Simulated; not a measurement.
# Sb monolayer: phonons and vibrational spectra

Task: relax Sb monolayer, then find its harmonic phonons.

Main program and level: unnamed code; DFT PBEsol, scalar-relativistic, plane waves, PAW.

## (1) Starting point

The cell holds 2 atoms: 2 Sb. Its edges and angles: a = 4.120 Å, b = 4.120 Å, c = 20.000 Å, α = 90.0°, β = 90.0°, γ = 120.0°. Vacuum lies along c.

## (2) Bringing the structure to rest

The cell and atoms are relaxed, since residual forces and stress would shift the frequencies.

The program solves this slab on a cell height of its own, 27.1 Å, in place of the one typed.

Input file input.yaml:

```yaml
crystal:
  lattice:
    - [4.12, 0.0, 0.0]
    - [-2.06, 3.56802, 0.0]
    - [0.0, 0.0, 20.0]
  atoms:
    - { symbol: Sb, position: [0.333333, 0.666667, 0.541] }
    - { symbol: Sb, position: [0.666667, 0.333333, 0.459] }
  periodic: [true, true, false]
kpoints:
  mp_grid: { grid: [9, 9, 1] }
hamiltonian:
  xc: pbesol
scf:
  occupations: { method: gaussian, width: 0.02 }
output:
  forces: true
  stress: true
  eigenvalues: true
  write_density: true
  write_potential: true
  elf: true
  volumetric_format: npy
relax:
  adjacent_minimum: "off"
  f_tol: 0.005
  max_steps: 80
  cell: { stress_2d_tol: 0.02 }
```

Started as:

```bash
> dft run input.yaml --threads 8 --pin off --max-ram 14336MiB --backend cpu --events-out ev --progress --plain --runs-dir out
```

Numbers of over 12 decimals in the logs are rounded to 6 here.

What it wrote:

```text
Warning: crystal.periodic: the lattice vector that does not repeat stood 0.000° off the slab's normal, 20.000 Å along it as the deck builds it. The run solves the slab on a vector along the normal, 27.080 Å long, with every atom where it was (on the deck's vector they left 18.36 Å outside them, and the widest stretch free of ions among them is 1.64 Å). A fractional position that the run reports is one of the run's ce [...]
Warning: the atoms were moved onto the symmetric positions of the space group found under crystal.symmetry.tolerance 1.0e-5 (fractional; no operation is sought that the atoms, as they stand in a round, miss by more than twice it, and no atom is moved by as much as it), and the run uses the moved positions. Before a round's move an operation carried an atom to 4.12e-6 Å from where it should land, the largest such dist [...]
crystal.periodic: the lattice vector that does not repeat stood 0.000° off the slab's normal, 20.000 Å along it as the deck builds it. The run solves the slab on a vector along the normal, 27.080 Å long, with every atom where it was (on the deck's vector they left 18.36 Å outside them, and the widest stretch free of ions among them is 1.64 Å). A fractional position that the run reports is one of the run's cell, which [...]
Engine: dft, x86_64-unknown-linux-gnu
Pseudopotentials: kind: paw
Pseudopotential: Sb, paw, valence charge 15, recommended cutoff 420 eV (normal), Sb.paw
Functional definition: PBEsol
  exchange = pbesol_x
  correlation = pbesol_c
Crystal: 2 atoms, lattice volume = 398.083 Å³
Basis set: ecut = 420 eV, 7687 PW (Γ), exchange–correlation on 60×60×384 points (8 copies of the dense FFT grid, shifted against one another)
Bands: 19, of which v1, the nominal top of the filled ones, is band 15 counted from 1 (14 counted from 0)
Symmetry: 12 space group operations
Space group: P-3m1 (ITA 164), of the structure as read, at distance tolerance 7.4e-5 Å
k-points: 12 of 81
Non-local potential: Sb, projectors of the file, l = 0: 2, l = 1: 2, l = 2: 2, l = 3: 2
PAW form: soft (Blöchl's): semilocal exchange-correlation on the pseudo side does not see the compensation charge
PAW frozen core: Sb, regenerated for the run's functional, and the local potential with it (the file was generated under x = pbe(κ = 0.804, μ = 0.219515), c = pbe(β = 0.066725))
PAW one-centre angular grid: Sb, 590 points (default); XC on 64 Gauss nodes
Initial density: superposition of atomic densities (neutral atoms: chi_scale 0, normalization atom), corrected by the library's trained network
Initial wavefunctions: pseudopotential atomic-orbital guess
Functional: x = pbesol(κ = 0.804, μ = 0.123457), c = pbesol(β = 0.046)
SCF iter   1: F=—  HF=-12815.787135 eV  |F-HF|=—  |Δ(HF+E_count)|=         —  Δρ=1.08e-3  dr2=7.86e-3  ethr=1.77e-3  ⟨swp⟩=14.8  Hψ=1966  notcnv=0
preconditioner: auto → Resta (q_TF=auto, 1.773 Å⁻¹)  ε∞=1.6  [insulator: Δε(μ)=1.283 eV  Ē_g=7.866 eV  σ=0.020 eV  W_gap=1.00  n_scr=20 (ndim 8)  ℏωp=5.9 eV  f_vac=0.777  D(μ)=0.00/eV (n_scr^D=0)  ε∞_Penn≈1.6  vacuum switching on, ρ_ref=4.5e-3 e/Å³]
SCF iter   2: F=—  HF=-12815.784674 eV  |F-HF|=—  |Δ(HF+E_count)|=   2.46e-3  Δρ=6.62e-4  dr2=1.91e-3  ethr=2.62e-5  ⟨swp⟩=4.3  Hψ=670  notcnv=0
SCF iter   3: F=—  HF=-12815.785459 eV  |F-HF|=—  |Δ(HF+E_count)|=   7.85e-4  Δρ=2.49e-4  dr2=2.13e-4  ethr=6.37e-6  ⟨swp⟩=3.3  Hψ=521  notcnv=0
SCF iter   4: F=—  HF=-12815.785350 eV  |F-HF|=—  |Δ(HF+E_count)|=   1.09e-4  Δρ=5.90e-5  dr2=1.60e-5  ethr=7.11e-7  ⟨swp⟩=3.0  Hψ=462  notcnv=0
SCF iter   5: F=—  HF=-12815.785404 eV  |F-HF|=—  |Δ(HF+E_count)|=   5.45e-5  Δρ=3.39e-5  dr2=4.16e-6  ethr=5.33e-8  ⟨swp⟩=3.0  Hψ=506  notcnv=0
iter 6 did not close the SCF: its close was put off until two iterations running show no level that it waits for move by more than its bar (scf_convergence_deferred on its scf_iter line)
SCF iter   6: F=-12815.785404 eV  HF=-12815.785404 eV  |F-HF|=2.20e-9  |Δ(HF+E_count)|=   9.16e-7  Δρ=3.59e-6  dr2=5.00e-8  ethr=3.33e-10  ⟨swp⟩=16.2  Hψ=2522  notcnv=0
SCF iter   7: F=-12815.785404 eV  HF=-12815.785404 eV  |F-HF|=5.10e-9  |Δ(HF+E_count)|=   2.32e-8  Δρ=5.63e-7  dr2=1.66e-9  ethr=1.67e-10  ⟨swp⟩=9.2  Hψ=1625  notcnv=0
SCF 1 converged in 7 iterations: F = -12815.785404 eV  dr2 = 1.66e-9
  greatest PAW one-centre occupation: 0.996 electrons in one spin orbital (limit 2), on the Sb atom at site 1 (counted from 0), in its partial waves of l = 2
relax step   1: F+E_penalty+E_count = -12815.78540359 eV  Δ(F+E_penalty+E_count) = +0.000e0 eV  max|allowed force component| = 3.030e-1 eV/Å  Δτ_max = 0.0000 Å  P = -0.974 N/m  Ω = 398.083 Å³  fix = [c, alpha, beta]  reactions: c -0.000 N/m  (7 SCF iters, dr2 threshold 1.00e-7 eV, accepted)
Crystal: 2 atoms, lattice volume = 391.288 Å³
Basis set: ecut = 420 eV, 7615 PW (Γ), exchange–correlation on 60×60×384 points (8 copies of the dense FFT grid, shifted against one another)
Initial density: handed on by an earlier stage of this run
Initial wavefunctions: those handed on with the density
iter 1 solved again at ethr=2.43e-5 eV; its pass at ethr=3.10e-3 eV (dr2=7.29e-3 eV) is discarded
SCF iter   1: F=—  HF=-12815.783859 eV  |F-HF|=—  |Δ(HF+E_count)|=         —  Δρ=9.78e-4  dr2=6.56e-3  ethr=2.43e-5  ⟨swp⟩=3.2  Hψ=1885  notcnv=0
preconditioner: auto → Resta (q_TF=auto, 1.778 Å⁻¹)  ε∞=1.5  [insulator: Δε(μ)=1.440 eV  Ē_g=8.084 eV  σ=0.020 eV  W_gap=1.00  n_scr=20 (ndim 8)  ℏωp=5.9 eV  f_vac=0.780  D(μ)=0.00/eV (n_scr^D=0)  ε∞_Penn≈1.5  vacuum switching on, ρ_ref=4.7e-3 e/Å³]
SCF iter   2: F=—  HF=-12815.781870 eV  |F-HF|=—  |Δ(HF+E_count)|=   1.99e-3  Δρ=5.06e-4  dr2=7.44e-4  ethr=2.19e-5  ⟨swp⟩=4.1  Hψ=509  notcnv=0
SCF iter   3: F=—  HF=-12815.781696 eV  |F-HF|=—  |Δ(HF+E_count)|=   1.74e-4  Δρ=1.27e-4  dr2=6.28e-5  ethr=2.48e-6  ⟨swp⟩=2.9  Hψ=445  notcnv=0
SCF iter   4: F=—  HF=-12815.781722 eV  |F-HF|=—  |Δ(HF+E_count)|=   2.62e-5  Δρ=2.12e-5  dr2=1.60e-6  ethr=2.09e-7  ⟨swp⟩=3.7  Hψ=470  notcnv=0
SCF iter   5: F=-12815.781723 eV  HF=-12815.781723 eV  |F-HF|=2.13e-8  |Δ(HF+E_count)|=   5.73e-7  Δρ=3.72e-6  dr2=5.68e-8  ethr=6.67e-10  ⟨swp⟩=19.7  Hψ=2369  notcnv=0
SCF 2 converged in 5 iterations: F = -12815.781723 eV  dr2 = 5.68e-8
relax step   2: F+E_penalty+E_count = -12815.78172257 eV  Δ(F+E_penalty+E_count) = +3.681e-3 eV  max|allowed force component| = 5.874e-1 eV/Å  Δτ_max = 0.0419 Å  P = +0.105 N/m  Ω = 391.288 Å³  energy of the carried Pulay correction = +2.189e-4 eV  fix = [c, alpha, beta]  (5 SCF iters, dr2 threshold 2.00e-7 eV, rejected (line search))
Crystal: 2 atoms, lattice volume = 394.127 Å³
Basis set: ecut = 420 eV, 7627 PW (Γ), exchange–correlation on 60×60×384 points (8 copies of the dense FFT grid, shifted against one another)
iter 1 solved again at ethr=1.21e-5 eV; its pass at ethr=3.10e-3 eV (dr2=3.64e-3 eV) is discarded
SCF iter   1: F=—  HF=-12815.797742 eV  |F-HF|=—  |Δ(HF+E_count)|=         —  Δρ=7.10e-4  dr2=3.62e-3  ethr=1.21e-5  ⟨swp⟩=2.8  Hψ=1872  notcnv=0
preconditioner: auto → Resta (q_TF=auto, 1.776 Å⁻¹)  ε∞=1.6  [insulator: Δε(μ)=1.305 eV  Ē_g=7.951 eV  σ=0.020 eV  W_gap=1.00  n_scr=20 (ndim 8)  ℏωp=5.9 eV  f_vac=0.777  D(μ)=0.00/eV (n_scr^D=0)  ε∞_Penn≈1.6  vacuum switching on, ρ_ref=4.6e-3 e/Å³]
SCF iter   2: F=—  HF=-12815.796627 eV  |F-HF|=—  |Δ(HF+E_count)|=   1.12e-3  Δρ=3.65e-4  dr2=3.77e-4  ethr=1.21e-5  ⟨swp⟩=3.4  Hψ=482  notcnv=0
SCF iter   3: F=—  HF=-12815.796538 eV  |F-HF|=—  |Δ(HF+E_count)|=   8.91e-5  Δρ=1.03e-4  dr2=3.70e-5  ethr=1.26e-6  ⟨swp⟩=2.8  Hψ=415  notcnv=0
SCF iter   4: F=—  HF=-12815.796534 eV  |F-HF|=—  |Δ(HF+E_count)|=   3.82e-6  Δρ=1.51e-5  dr2=8.52e-7  ethr=1.23e-7  ⟨swp⟩=3.2  Hψ=435  notcnv=0
SCF iter   5: F=—  HF=-12815.796571 eV  |F-HF|=—  |Δ(HF+E_count)|=   3.68e-5  Δρ=2.32e-6  dr2=3.11e-8  ethr=2.84e-9  ⟨swp⟩=3.4  Hψ=443  notcnv=0
SCF iter   6: F=—  HF=-12815.796571 eV  |F-HF|=—  |Δ(HF+E_count)|=   1.38e-8  Δρ=6.93e-7  dr2=1.47e-9  ethr=1.04e-10  ⟨swp⟩=3.5  Hψ=481  notcnv=0
SCF iter   7: F=—  HF=-12815.796571 eV  |F-HF|=—  |Δ(HF+E_count)|=   1.75e-9  Δρ=1.06e-7  dr2=4.28e-11  ethr=4.89e-12  ⟨swp⟩=3.1  Hψ=470  notcnv=0
SCF iter   8: F=-12815.796571 eV  HF=-12815.796571 eV  |F-HF|=9.09e-12  |Δ(HF+E_count)|=  1.13e-10  Δρ=1.12e-8  dr2=3.51e-13  ethr=1.00e-12  ⟨swp⟩=12.0  Hψ=1551  notcnv=0
SCF 3 converged in 8 iterations: F = -12815.796571 eV  dr2 = 3.51e-13
relax step   3: F+E_penalty+E_count = -12815.79657055 eV  Δ(F+E_penalty+E_count) = -1.117e-2 eV  max|allowed force component| = 3.112e-2 eV/Å  Δτ_max = 0.0117 Å  P = -0.576 N/m  Ω = 394.127 Å³  energy of the carried Pulay correction = +1.270e-4 eV  fix = [c, alpha, beta]  reactions: c -0.000 N/m  (8 SCF iters, accepted)
[...]
relax step   4: F+E_penalty+E_count = -12815.80212597 eV  Δ(F+E_penalty+E_count) = -5.555e-3 eV  max|allowed force component| = 1.728e-1 eV/Å  Δτ_max = 0.0202 Å  P = -0.017 N/m  Ω = 380.975 Å³  energy of the carried Pulay correction = +5.585e-4 eV  fix = [c, alpha, beta]  reactions: c -0.000 N/m  (5 SCF iters, dr2 threshold 2.00e-7 eV, accepted)
[...]
relax step   5: F+E_penalty+E_count = -12815.80399040 eV  Δ(F+E_penalty+E_count) = -1.864e-3 eV  max|allowed force component| = 1.812e-3 eV/Å  Δτ_max = 0.0111 Å  P = +0.015 N/m  Ω = 383.018 Å³  energy of the carried Pulay correction = +4.905e-4 eV  fix = [c, alpha, beta]  reactions: c +0.000 N/m  (5 SCF iters, dr2 threshold 2.00e-7 eV, accepted)
Initial wavefunctions: pseudopotential atomic-orbital guess (no wavefunctions were taken with the density)
iter 1 solved again at ethr=1.25e-6 eV; its pass at ethr=3.10e-3 eV (dr2=3.76e-4 eV) is discarded
SCF iter   1: F=—  HF=-12815.803425 eV  |F-HF|=—  |Δ(HF+E_count)|=         —  Δρ=1.58e-5  dr2=1.32e-7  ethr=1.25e-6  ⟨swp⟩=4.7  Hψ=2646  notcnv=0
eigensolver tolerance schedule: the retry pair's looser diagonalisation over-reported the residual by 2853.37 of it (diagonalisation noise at an unbounded share of the residual, at the tolerance the schedule requests for it); recorded, not acted on — ethr = c·dr2/N_el stays at c = 1.0e-1
preconditioner: auto → none  [insulator: Δε(μ)=1.149 eV  Ē_g=8.015 eV  σ=0.020 eV  W_gap=1.00  n_scr=14 (ndim 8)  ℏωp=6.0 eV  f_vac=0.776  D(μ)=0.00/eV (n_scr^D=0)  ε∞_Penn≈1.6]
SCF iter   2: F=—  HF=-12815.803463 eV  |F-HF|=—  |Δ(HF+E_count)|=   3.82e-5  Δρ=7.95e-6  dr2=3.45e-8  ethr=4.39e-10  ⟨swp⟩=5.5  Hψ=705  notcnv=0
SCF iter   3: F=—  HF=-12815.803464 eV  |F-HF|=—  |Δ(HF+E_count)|=   6.69e-8  Δρ=1.17e-6  dr2=4.56e-9  ethr=1.15e-10  ⟨swp⟩=2.0  Hψ=408  notcnv=0
SCF iter   4: F=—  HF=-12815.803464 eV  |F-HF|=—  |Δ(HF+E_count)|=   1.96e-9  Δρ=2.94e-7  dr2=1.93e-10  ethr=1.52e-11  ⟨swp⟩=3.0  Hψ=474  notcnv=0
SCF iter   5: F=—  HF=-12815.803464 eV  |F-HF|=—  |Δ(HF+E_count)|=  1.46e-11  Δρ=9.94e-8  dr2=6.63e-11  ethr=1.00e-12  ⟨swp⟩=3.0  Hψ=468  notcnv=0
SCF iter   6: F=-12815.803464 eV  HF=-12815.803464 eV  |F-HF|=2.55e-11  |Δ(HF+E_count)|=  7.28e-12  Δρ=3.02e-8  dr2=9.53e-13  ethr=1.00e-12  ⟨swp⟩=9.2  Hψ=1687  notcnv=0
SCF 6 converged in 6 iterations: F = -12815.803464 eV  dr2 = 9.53e-13
relax step   6: F+E_penalty+E_count = -12815.80346354 eV  Δ(F+E_penalty+E_count) = +5.269e-4 eV  max|allowed force component| = 1.685e-3 eV/Å  Δτ_max = 0.0000 Å  P = +0.016 N/m  Ω = 383.018 Å³  fix = [c, alpha, beta]  reactions: c +0.000 N/m  stress off target by 1.65e-2 N/m on what of the cell is left free  SCF on the basis re-selected at this cell (its energy is not comparable with the rows above)  (6 SCF iters)
basis re-selected at this cell: Δ(F+E_penalty+E_count) = +5.269e-4 eV, ΔP = +0.002 N/m vs the last step (what re-selecting the basis moved, of the pressure what is left beyond the Pulay correction that the steps carried, after the strain that the cell walked since its last selection, with what the two solves' SCF thresholds leave and, on support functions, any second-order correction that the steps lacked; it is no m [...]
SCF converged after 6 iterations
Free energy (F): -12815.803464 eV
Harris-Foulkes:  -12815.803464 eV  (|F-HF|=2.55e-11)
Internal energy: -12815.803464 eV  (E = F + TS)
E sigma→0 (E₀):  -12815.803464 eV
Fermi energy:    -4.190024 eV
--- Per-component energies (eV) ---
  E_band       = -758.887199
  E_kinetic    = 414.385022
  E_local      = -35934.786039  (includes V_loc(G=0)·N_el)
  E_nonlocal   = 728.220884
  E_hartree    = 17606.624336
  E_xc         = -274.039477
  E_vxc        = -191.909374  (∫ρ·V_xc dr)
  E_paw        = -8999.228178  (= ΣΔE_a)
  E_vpaw       = -988.046423  (= ΣTr[D̂ρ^β])
  E_aug_tail   = -0.000004  (compensation charges beyond the density's cutoff)
  E_ewald      = 13642.356278
  E_core_change = 0.663714  (= ΣΔE_core)
  E_smearing   = -0.000000  (= −TS)
  E_closure    = -0.000000  (closes the sum)
  Σ components = -12815.803464   (vs F -12815.803464, Δ=0.00e0)
--- Forces (eV/Å), atoms counted from 1 ---
  atom   1  Sb    -0.00000000     0.00000000    -0.00168550
  atom   2  Sb     0.00000000    -0.00000000     0.00168550
  max |Σ_I F_I| component: 9.25e-18 eV/Å
--- 2D stress c σ (N/m, compression-positive) ---
        0.016476      -0.000000       0.000000
       -0.000000       0.016476       0.000000
        0.000000       0.000000       0.000000
  P = ½ c Tr σ = 0.0165 N/m
--- Band table (eV; the first three rows and the last of 12) ---
  k-point 0: bands = [... 11 lower, -11.2688, -5.5800, -4.7646, -4.7646, -3.0841, -1.9433, -1.9433, -0.4945]
  k-point 1: bands = [... 11 lower, -11.2498, -5.9315, -5.5145, -5.0731, -2.6650, -1.8260 (-1.8260°), -1.6567, -0.3059]
  k-point 2: bands = [... 11 lower, -11.3104, -7.3518, -5.6487, -5.4357, -3.3821, -1.2673 (-1.2673°), -1.2261, 0.0081]
  k-point 11: bands = [... 11 lower, -13.4257, -8.5708, -6.7457, -6.7457, -3.4773, -1.2127, -1.2127, 1.8261]
  ° read free of the cell's end (the report's vacuum.weakly_bound_levels)
--- Relaxed structure (5 steps of the walk, 4 accepted, 1 SCFs on fresh bases) ---
  F+E_penalty+E_count = -12815.80346354 eV   max|allowed force component| = 1.685e-3 eV/Å   (the final SCF, on the basis selected at the relaxed cell)
  cell:  # Å, volume = 383.0181 Å³
    - [4.041290, 0, 0]
    - [-2.020645, 3.499860, 0]
    - [0, 0, 27.080000]
  atoms:
    - { symbol: Sb, position: [0.333333, 0.666667, 0.399462] }
    - { symbol: Sb, position: [0.666667, 0.333333, 0.339090] }
```

Run time: 8.7 s. Hardware: 8 threads of Intel Xeon Platinum 8488C (Sapphire Rapids), shared host; peak memory 0.9 GiB.

The steps of the relaxation:

| step | energy less that of the first step (eV) | largest force component (eV/Å) | volume (Å³) |
| --- | --- | --- | --- |
| 1 | 0.0000 | 0.3030 | 398.08 |
| 2 | 0.0037 | 0.5874 | 391.29 |
| 3 | -0.0112 | 0.0311 | 394.13 |
| 4 | -0.0167 | 0.1728 | 380.97 |
| 5 | -0.0186 | 0.0018 | 383.02 |
| 6* | -0.0181 | 0.0017 | 383.02 |

Relaxation steps marked * repeat the geometry before them on a plane-wave basis chosen anew for their cell, so energy and pressure can jump there. Relaxation step 2 was tried and not accepted.

Forces are held to the 12 operations that the run works with; a distortion that breaks them can't arise in this run.

| cell as run | before | after | change |
| --- | --- | --- | --- |
| a (Å) | 4.120 | 4.041 | -1.9 % |
| b (Å) | 4.120 | 4.041 | -1.9 % |

The relaxed structure:

```
Sb
1.0
     4.04129    0.00000    0.00000
    -2.02064    3.49986    0.00000
     0.00000    0.00000   27.08000
Sb
2
Direct
  0.33333 0.66667 0.39946
  0.66667 0.33333 0.33909
```

This step gave:

```yaml
gap_on_the_k_mesh: 1.149 eV
direct_gap_on_mesh: 1.680 eV
area_per_atom: 7.072 Å²
```

Electrostatic potential energy in the ac plane at fractional y = 0.333, with atoms of Sb within 0.2 Å of it. With pseudopotentials it is smooth inside the atoms' cores, unlike the true potential.

Ten even steps from '_' (-18 eV) to '@' (0 eV), each cell a mean:
```
@@@@@@@@@@@@@@@@@@@@@@@@@@@@
@@@@@@@@@@@@@@@@@@@@@@@@@@@@
@@@@@@@@@@@@@@@@@@@@@@@@@@@@
@@@@@@@@@@@@@@@@@@@@@@@@@@@@
@@@@@@@@@@@@@@@@@@@@@@@@@@@@
@@@@@@@@@@@@@@@@@@@@@@@@@@@@
@@@@@@@@@@@@@@@@@@@@@@@@@@@@
@@@@@@@@@@@@@@@@@@@@@@@@@@@@
@@@@@@@@@@@@@@@@@@@@@@@@@@@@
@@@@@@@@@@@@@@@@@@@@@@@@@@@@
@@@@@@@@@@@@@@@@@@@@@@@@@@@@
@@@@@@@@@@@@@@@@@@@@@@@@@@@@
@@@@@@@@@@@@@@@@@@@@@@@@@@@@
%%%%####%%%%@@@@@@@@@@@@@@@@
**++==++**######********####
##%%%%%%##++..____________--
%%@@@@@@%%##==::......::==**
@@@@@@@@@@@@@@@@@@@@@@@@@@@@
@@@@@@@@@@@@@@@@@@@@@@@@@@@@
@@@@@@@@@@@@@@@@@@@@@@@@@@@@
@@@@@@@@@@@@@@@@@@@@@@@@@@@@
@@@@@@@@@@@@@@@@@@@@@@@@@@@@
@@@@@@@@@@@@@@@@@@@@@@@@@@@@
@@@@@@@@@@@@@@@@@@@@@@@@@@@@
```
Columns run along a (4.0 Å; values clipped at the 3rd and 97th percentile), rows up along c (27.1 Å). Atoms in or near the plane, at fractional coordinates: Sb at (0.67, 0.34).

ELF in the ac plane at fractional y = 0.333, with atoms of Sb within 0.2 Å of it. It is the smooth field of the valence electrons, not physical close to the nuclei.

Ten even steps from '_' (0.00) to '@' (0.77), each cell a mean:
```
____________________________
____________________________
____________________________
____________________________
____________________________
____________________________
____________________________
____________________________
____________________________
____________________________
____________________________
____________________________
::--====::..______________..
**##%%%%##++::..______..::==
**++++++****++==------==++**
**==--==****==--..__..::==++
++::__..==####**++==++**##%%
::______..==##%%@@@@@@@@##++
____________....::::::::..__
____________________________
____________________________
____________________________
____________________________
____________________________
```
Columns run along a (4.0 Å), rows up along c (27.1 Å). Atoms in or near the plane, at fractional coordinates: Sb at (0.67, 0.34).

Valence density in the ac plane at fractional y = 0.333, with atoms of Sb within 0.2 Å of it. It is the smooth field of the valence electrons, not physical close to the nuclei.

Ten steps, logarithmic in the rise over the least value, from '0' (0 e/Å³) to '9' (11 e/Å³), each cell a mean:
```
00000000000000
00000000000000
00000000000000
00000000000000
00000000000000
00000000000000
00000000000000
00000000000000
00000000000000
00000000000000
00000000000000
00000000000000
00000000000000
11111100000000
22222222222222
21112246899743
10001124676532
00000000000000
00000000000000
00000000000000
00000000000000
00000000000000
00000000000000
00000000000000
```
Columns run along a (4.0 Å), rows up along c (27.1 Å). Atoms in or near the plane, at fractional coordinates: Sb at (0.67, 0.34).

[end of part 1 of 3]

[Logs are printed without paths, hosts, clocks, repeated set-up lines and the standing remarks that a program may print on its own settings, such as how far it seeks lower states.]

[Hosts, paths, dates, database ids (printed as entryN), source tags and the programs' standing remarks are cut or masked in the printed files.]
